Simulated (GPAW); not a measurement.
# Work function of alpha-In2Te3 ferroelectric layer monolayer at several levels, part 2 of 2

How far do functional and basis move the work function of alpha-In2Te3 ferroelectric layer monolayer? Where a layer proves gapped, the work function hangs on where the smearing puts the Fermi level, and the band edges take its place.

GPAW 26.7.0; GPAW, PAW setups; layer in a repeated cell with vacuum, relaxation of atoms and in-plane cell (the session's first sound run).

So far, upper work function (eV): step 3 (the slab's potential, PBE, GPAW) 5.16; step 4 (revPBE) 5.06; step 5 (LDA) 5.41; step 6 (GPAW, PAW setups) 5.53; step 7 (RPBE) 5.07.

## (8) OptPBE vdW: xc = "optPBE-vdW"

Level of this step: GPAW, PAW setups; slab in vacuum (GPAW).

The same geometry under optPBE-vdW, to see how far the functional moves the levels against the vacuum (the van der Waals functionals take revPBE setups).

The input, run.py:

```python
import json
import numpy as np
from ase import Atoms
from gpaw import GPAW, PW

slab = Atoms(
    ['Te', 'In', 'Te', 'In', 'Te'],
    positions=[
        [-0.00000, -0.00000, 7.00000],
        [-0.00000, 2.53417, 8.36187],
        [-0.00000, 2.53417, 11.11619],
        [2.19466, 1.26708, 12.91231],
        [-0.00000, 0.00000, 14.37796]],
    cell=[[4.38931, -0.0, 0.0], [-2.19466, 3.80125, 0.0], [0.0, 0.0, 21.378]],
    pbc=[True, True, False])

slab.calc = GPAW(mode=PW(400), xc='optPBE-vdW', kpts={'size': (9, 9, 1), 'gamma': True},
                 occupations={'name': 'fermi-dirac', 'width': 0.05}, nbands='160%',
                 convergence={'density': 1e-05}, maxiter=200,
                 poissonsolver={'dipolelayer': 'xy'},
                 symmetry={'tolerance': 1e-3}, txt='slab.txt')
result = {}
energy = slab.get_potential_energy()
fermi = slab.calc.get_fermi_level()
v = slab.calc.get_electrostatic_potential().mean((0, 1)) - fermi
n = slab.calc.get_pseudo_density().mean((0, 1))
L = slab.cell[2, 2]
z = np.arange(len(v)) * L / len(v)
low, high = slab.positions[:, 2].min(), slab.positions[:, 2].max()
below, above = np.interp([low - 4.8, high + 4.8], z, v)
slopes = [np.interp(x, z, np.gradient(v, z)) for x in (low - 4.8, high + 4.8)]
eps = np.array([[slab.calc.get_eigenvalues(k, s) for k in range(len(slab.calc.get_ibz_k_points()))]
                for s in range(slab.calc.get_number_of_spins())]) - fermi
top, bottom = eps[eps < 0].max(), eps[eps > 0].min()
dipole = slab.get_dipole_moment()[2]
print(f'energy {energy:.4f} eV, Fermi level {fermi:.4f} eV, dipole {dipole:.5f} e A')
print(f'potential 4.8 A off the faces, from the Fermi level: lower {below:.4f} eV, upper {above:.4f} eV')
print(f'slope of the potential there: lower {slopes[0]:.5f}, upper {slopes[1]:.5f} eV/A')
print(f'nearest levels on the mesh: {top:.4f} and {bottom:.4f} eV')
print('magnetic moment', round(slab.get_magnetic_moment(), 3))
result.update(energy=energy, fermi=fermi, dipole=dipole, below=below, above=above, slopes=slopes, edges=[top, bottom],
              z=z.tolist(), v=v.tolist(), n=n.tolist(), positions=slab.positions.tolist(),
              forces=slab.get_forces(apply_constraint=False).tolist(), moments=slab.get_magnetic_moments().tolist())
json.dump(result, open('result.json', 'w'))
```

Command:

```
> OMP_NUM_THREADS=1 OPENBLAS_NUM_THREADS=1 python run.py
```

The program printed:

```text
energy -91.5975 eV, Fermi level -0.2330 eV, dipole -0.07950 e A
potential 4.8 A off the faces, from the Fermi level: lower 4.5269 eV, upper 5.3795 eV
slope of the potential there: lower -0.00024, upper 0.00027 eV/A
nearest levels on the mesh: -0.3831 and 0.2595 eV
magnetic moment 0.0
```

Elapsed: 92 s, on 1 thread of Arm Neoverse V2, shared host; peak memory 0.48 GiB.

This step gave:

```yaml
dipole_along_the_normal: -0.07950 e·Å
levels_nearest_the_fermi_level_on_the_mesh: -0.3831, 0.2595 eV from the Fermi level
upper_work_function: 5.380 eV
lower_work_function: 4.527 eV
upper_ionisation_energy: 5.763 eV
```

The highest filled level lies 0.383 eV under the Fermi level, so the ionisation energy from the upper face is 5.380 + 0.383 = 5.763 eV, against 5.541 eV in the base run.

## (9) Real-space grid: mode = "fd"

A real-space grid is a second complete basis, so it checks the plane-wave result.

run.py, as its differences from that of step 8:

```diff
@@ -3,3 +3,3 @@
 from ase import Atoms
-from gpaw import GPAW, PW
+from gpaw import GPAW
 
@@ -16,3 +16,3 @@
 
-slab.calc = GPAW(mode=PW(400), xc='optPBE-vdW', kpts={'size': (9, 9, 1), 'gamma': True},
+slab.calc = GPAW(mode='fd', h=0.18, xc='PBE', kpts={'size': (9, 9, 1), 'gamma': True},
                  occupations={'name': 'fermi-dirac', 'width': 0.05}, nbands='160%',
```

The program printed:

```text
energy -16.6483 eV, Fermi level -4.7334 eV, dipole -0.07862 e A
potential 4.8 A off the faces, from the Fermi level: lower 4.3070 eV, upper 5.1595 eV
slope of the potential there: lower -0.00021, upper 0.00020 eV/A
nearest levels on the mesh: -0.3852 and 0.2614 eV
magnetic moment 0.0
```

Run time: 3.5 min. Hardware: 1 thread; peak memory 0.77 GiB.

Numbers from this step:

- dipole along the normal: -0.07862 e·Å
- levels nearest the Fermi level on the mesh: -0.3852, 0.2614 eV from the Fermi level
- upper work function: 5.160 eV
- lower work function: 4.307 eV
- upper ionisation energy: 5.545 eV

The highest filled level lies 0.385 eV under the Fermi level, so the ionisation energy from the upper face is 5.160 + 0.385 = 5.545 eV, against 5.541 eV in the base run.

## (10) Atomic orbitals: mode = "lcao"

Atom-centred orbitals end a few angstrom from the surface, which tests how much the density's tail matters.

run.py, as its differences from that of step 9:

```diff
@@ -16,4 +16,4 @@
 
-slab.calc = GPAW(mode='fd', h=0.18, xc='PBE', kpts={'size': (9, 9, 1), 'gamma': True},
-                 occupations={'name': 'fermi-dirac', 'width': 0.05}, nbands='160%',
+slab.calc = GPAW(mode='lcao', basis='dzp', h=0.18, xc='PBE', kpts={'size': (9, 9, 1), 'gamma': True},
+                 occupations={'name': 'fermi-dirac', 'width': 0.05}, nbands='120%',
                  convergence={'density': 1e-05}, maxiter=200,
```

The program printed:

```text
energy -14.9392 eV, Fermi level -4.4802 eV, dipole -0.08819 e A
potential 4.8 A off the faces, from the Fermi level: lower 4.0021 eV, upper 4.9584 eV
slope of the potential there: lower 0.00000, upper 0.00000 eV/A
nearest levels on the mesh: -0.3935 and 0.2698 eV
magnetic moment 0.0
```

The job ended after 64 s (1 thread; peak memory 0.34 GiB).

Numbers from this step:

| Item | Value |
| --- | --- |
| dipole along the normal | -0.08819 e·Å |
| levels nearest the Fermi level on the mesh | -0.3935, 0.2698 eV from the Fermi level |
| upper work function | 4.958 eV |
| lower work function | 4.002 eV |
| upper ionisation energy | 5.352 eV |

The electrostatic potential energy of an electron (without an applied field's), less the Fermi level, planar mean oscillates, so the rows of the table below give means over windows of 2.05 Å about each position, cut where the curve ends. Its maxima inside the range that stand out by 2 % of the span (Å: eV): 7.7: -6.99, 9.8: 2.53, 12.0: -1.76, 13.6: -4.84. Its minima: 7.0: -13.5, 8.3: -11.0, 11.1: -11.6, 12.9: -10.3, 14.3: -12.3.

Electrostatic potential energy of an electron (without an applied field's), less the Fermi level, planar mean against z; means over each step:

```
z (Å)  electrostatic potential energy of an electron (without an applied field's), less the Fermi level, planar mean (eV)
 1.02                                                                                                                4.01
 3.07                                                                                                                4.00
 5.12                                                                                                                3.38
 7.17                                                                                                               -8.39
 9.22                                                                                                               -2.19
11.28                                                                                                               -5.44
13.32                                                                                                               -7.69
15.37                                                                                                              -0.337
17.42                                                                                                                4.95
19.47                                                                                                                4.96
```

The highest filled level lies 0.394 eV under the Fermi level, so the ionisation energy from the upper face is 4.958 + 0.394 = 5.352 eV, against 5.541 eV in the base run.

## (11) Cost and result by level

Times are for 1 thread of Arm Neoverse V2, shared host. The series side by side:

```csv
no.,run,upper ionisation energy (eV),time,memory (GiB)
1,pw,5.541,74 s,0.26
2,revPBE,5.474,76 s,0.26
3,LDA,5.729,75 s,0.26
4,vdW DF2,5.867,1.8 min,0.48
5,RPBE,5.482,77 s,0.26
6,optPBE vdW,5.763,92 s,0.48
7,fd,5.545,3.5 min,0.77
8,lcao,5.352,64 s,0.34
```

## (12) Side by side

Results and costs are gathered.

This step: comparison of work functions, dipole and cost (GPAW 26.7.0).

Ladder, by row:

| step | code | work function, upper (eV) | work function, lower (eV) | dipole (e Å) | wall time (s) | peak memory (GiB) | threads |
| --- | --- | --- | --- | --- | --- | --- | --- |
| pw | GPAW | 5.158 | 4.308 | -0.07923 | 74.36 | 0.26 | 1 |
| revPBE | GPAW | 5.062 | 4.197 | -0.0807 | 76.46 | 0.26 | 1 |
| LDA | GPAW | 5.409 | 4.602 | -0.0753 | 75.12 | 0.26 | 1 |
| vdW-DF2 | GPAW | 5.53 | 4.712 | -0.07633 | 105.1 | 0.48 | 1 |
| RPBE | GPAW | 5.066 | 4.195 | -0.08117 | 77.12 | 0.26 | 1 |
| optPBE-vdW | GPAW | 5.38 | 4.527 | -0.0795 | 91.93 | 0.48 | 1 |
| fd | GPAW | 5.16 | 4.307 | -0.07862 | 211.3 | 0.77 | 1 |
| lcao | GPAW | 4.958 | 4.002 | -0.08819 | 64.26 | 0.34 | 1 |

## (13) A changed run

One more run, with changed settings.

This step: GPAW, PAW setups; slab in vacuum (GPAW 26.7.0).

run.py, as its differences from that of step 10:

```diff
@@ -16,5 +16,5 @@
 
-slab.calc = GPAW(mode='lcao', basis='dzp', h=0.18, xc='PBE', kpts={'size': (9, 9, 1), 'gamma': True},
-                 occupations={'name': 'fermi-dirac', 'width': 0.05}, nbands='120%',
-                 convergence={'density': 1e-05}, maxiter=200,
+slab.calc = GPAW(mode='fd', h=0.4, xc='PBE', kpts={'size': (9, 9, 1), 'gamma': True},
+                 occupations={'name': 'fermi-dirac', 'width': 0.05}, nbands='160%',
+                 convergence={'density': 1e-05}, maxiter=100,
                  poissonsolver={'dipolelayer': 'xy'},
```

The program printed:

```text
energy -30.0140 eV, Fermi level -4.7647 eV, dipole -0.07191 e A
potential 4.8 A off the faces, from the Fermi level: lower 4.3748 eV, upper 5.1545 eV
slope of the potential there: lower -0.00024, upper 0.00024 eV/A
nearest levels on the mesh: -0.2936 and 0.1937 eV
magnetic moment 0.0
```

The job ended after 26 s (1 thread; peak memory 0.16 GiB).

The run finished. A setting was moved off its sound value on purpose, so it serves as a test and not as the result.

The fault put into the input: a grid far too coarse (mode = "fd" and h = 0.4).

The two runs compared:

| quantity | this run | sound run | difference |
| --- | --- | --- | --- |
| dipole along the normal (e·Å) | -0.071907 | -0.079231 | 0.00732 |
| upper work function (eV) | 5.1545 | 5.1579 | -0.00340 |
| lower work function (eV) | 4.3748 | 4.3082 | 0.0666 |
| upper ionisation energy (eV) | 5.4481 | 5.5409 | -0.0928 |

The two runs differ clearly in the dipole along the normal: -0.0719 e·Å against -0.0792 e·Å.

## (14) What came out

* work function, upper and lower face (Fermi level placed in the gap by the smearing): 5.158 and 4.308 eV
* ionisation energy from the upper face (highest filled level on the mesh): 5.54 eV
* electron affinity from the upper face (lowest empty Kohn-Sham level on the mesh): 4.90 eV
* dipole along the normal: -0.0792 e Å

**Reading.** With plane waves and PBE the ionisation energy from the upper face is 5.54 eV and the Kohn-Sham electron affinity 4.90 eV. The two faces differ by 0.85 eV, the step that the slab's dipole makes (e p/(ε0 A) gives 0.86 eV), so the dipole layer is needed. The levels nearest the Fermi level on the mesh lie 0.642 eV apart, so the slab is gapped there: the smearing puts the Fermi level inside the gap, and from either face the ionisation energy is the work function plus 0.38 eV. Both are Kohn-Sham levels on the mesh, and semilocal gaps are too small, so the affinity tends to come out too large and the ionisation energy too small. Work functions of a gapped slab move with the place of the Fermi level in the gap; over the runs without a planted fault the highest filled level on the mesh lies 5.35 (lcao) to 5.87 eV (vdW-DF2) under the upper vacuum level. With elements this heavy, spin-orbit coupling can move band edges by tenths of an eV. The relaxation of atoms and cell ran in a fully periodic cell without the dipole layer, so the atoms of this polar layer felt a small spurious field. The layer's cell and atoms come from the relaxation; spin-orbit coupling and temperature are left out.

[Logs are printed without paths, hosts, clocks, repeated set-up lines and the standing remarks that a program may print on its own settings, such as how far it seeks lower states.]

[Hosts, paths, dates, database ids (printed as entryN), source tags and the programs' standing remarks are cut or masked in the printed files.]
